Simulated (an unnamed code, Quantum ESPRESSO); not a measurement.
```
! title: Evanescent states of ZnSe, zinc blende type, lattice constant set to 5.653 Å
! method: plane-wave DFT, LDA, GBRV ultrasoft pseudopotentials (and 2 further levels or steps)
! program: Quantum ESPRESSO 7.5 and the unnamed code
! settings of one run: cutoff 40 Ry, fixed occupations, nbnd 30, SCF threshold 1.00e-9 Ry, gbrv-lda-1.5 potentials, 6×6×6 k-mesh, mpi ranks 2, pools 2, omp threads 1
! notes: A semilocal gap is too small, often by a third to a half and by more in narrow-gap crystals, so real barriers decay faster. Spin-orbit coupling is left out; depending on the atoms that carry the levels of interest, it can split and shift them by tens to hundreds of meV.
! gap on the SCF mesh: 1.05 eV
! smallest κ at mid-gap among the four k points, at the zone centre: 0.075 Å⁻¹
! peak of the smallest κ in the stop band at the zone centre: 0.075 Å⁻¹
! peak of the smallest κ in the stop band at (1/2, 0): 0.228 Å⁻¹
! peak of the smallest κ in the stop band at (1/4, 0): 0.233 Å⁻¹
! energy of the peak at the zone centre, over the highest filled level: 0.51 eV
! peak at the zone centre by the unnamed code: 0.075 Å⁻¹
CELL_PARAMETERS angstrom
3.99727 0.00000 0.00000
0.00000 3.99727 0.00000
0.00000 0.00000 5.65300
ATOMIC_POSITIONS crystal
Zn 0.00000 0.00000 0.00000
Se 0.50000 0.00000 0.25000
Zn 0.50000 0.50000 0.50000
Se 0.00000 0.50000 0.75000
```

```
! title: Evanescent states of MgSe, zinc blende type, lattice constant set to 5.9 Å
! method: plane-wave DFT, LDA, GBRV ultrasoft pseudopotentials (and 2 further levels or steps)
! program: Quantum ESPRESSO 7.5 and the unnamed code
! settings of one run: cutoff 40 Ry, fixed occupations, nbnd 20, SCF threshold 1.00e-9 Ry, gbrv-lda-1.5 potentials, 6×6×6 k-mesh, mpi ranks 2, pools 2, omp threads 1
! notes: The structure was built from a prototype and need not be the compound’s stable phase. A semilocal gap is too small, often by a third to a half and by more in narrow-gap crystals, so real barriers decay faster. Spin-orbit coupling is left out; depending on the atoms that carry the levels of interest, it can split and shift them by tens to hundreds of meV.
! gap on the SCF mesh: 2.48 eV
! smallest κ at mid-gap among the four k points, at the zone centre: 0.176 Å⁻¹
! peak of the smallest κ in the stop band at the zone centre: 0.177 Å⁻¹
! peak of the smallest κ in the stop band at (1/2, 0): 0.325 Å⁻¹
! peak of the smallest κ in the stop band at (1/2, 1/2): 0.378 Å⁻¹
! peak of the smallest κ in the stop band at (1/4, 0): 0.346 Å⁻¹
! energy of the peak at the zone centre, over the highest filled level: 1.19 eV
! peak at the zone centre by the unnamed code: 0.177 Å⁻¹
CELL_PARAMETERS angstrom
4.17193 0.00000 0.00000
0.00000 4.17193 0.00000
0.00000 0.00000 5.90000
ATOMIC_POSITIONS crystal
Mg 0.00000 0.00000 0.00000
Se 0.50000 0.00000 0.25000
Mg 0.50000 0.50000 0.50000
Se 0.00000 0.50000 0.75000
```

Measured cost of this study's runs, whether or not they are used above (LDA, 4 atoms), on shared hosts:

| program | run | formula | k-mesh | cutoff | hardware | runs | wall time |
| --- | --- | --- | --- | --- | --- | --- | --- |
| unnamed code | SCF and transmission | MgSe | 6×6×6 | 420 eV | 2 threads of AMD EPYC 9R14 (Zen 4) | 1 | 14 s |
| unnamed code | SCF and transmission | ZnSe | 6×6×6 | 420 eV | 2 threads of AMD EPYC 9R14 (Zen 4) | 1 | 20 s |

Each time is that of one step. Some steps read the files of earlier runs, which need not all be listed here.

[Logs are printed without paths, hosts, clocks, repeated set-up lines and the standing remarks that a program may print on its own settings, such as how far it seeks lower states.]

[Hosts, paths, dates, database ids (printed as entryN), source tags and the programs' standing remarks are cut or masked in the printed files.]

[Maps of the electrostatic potential energy from the unnamed code leave out the sawtooth potential of an applied field or a dipole correction, so their vacuum need not be flat; planar profiles and work functions include it.]
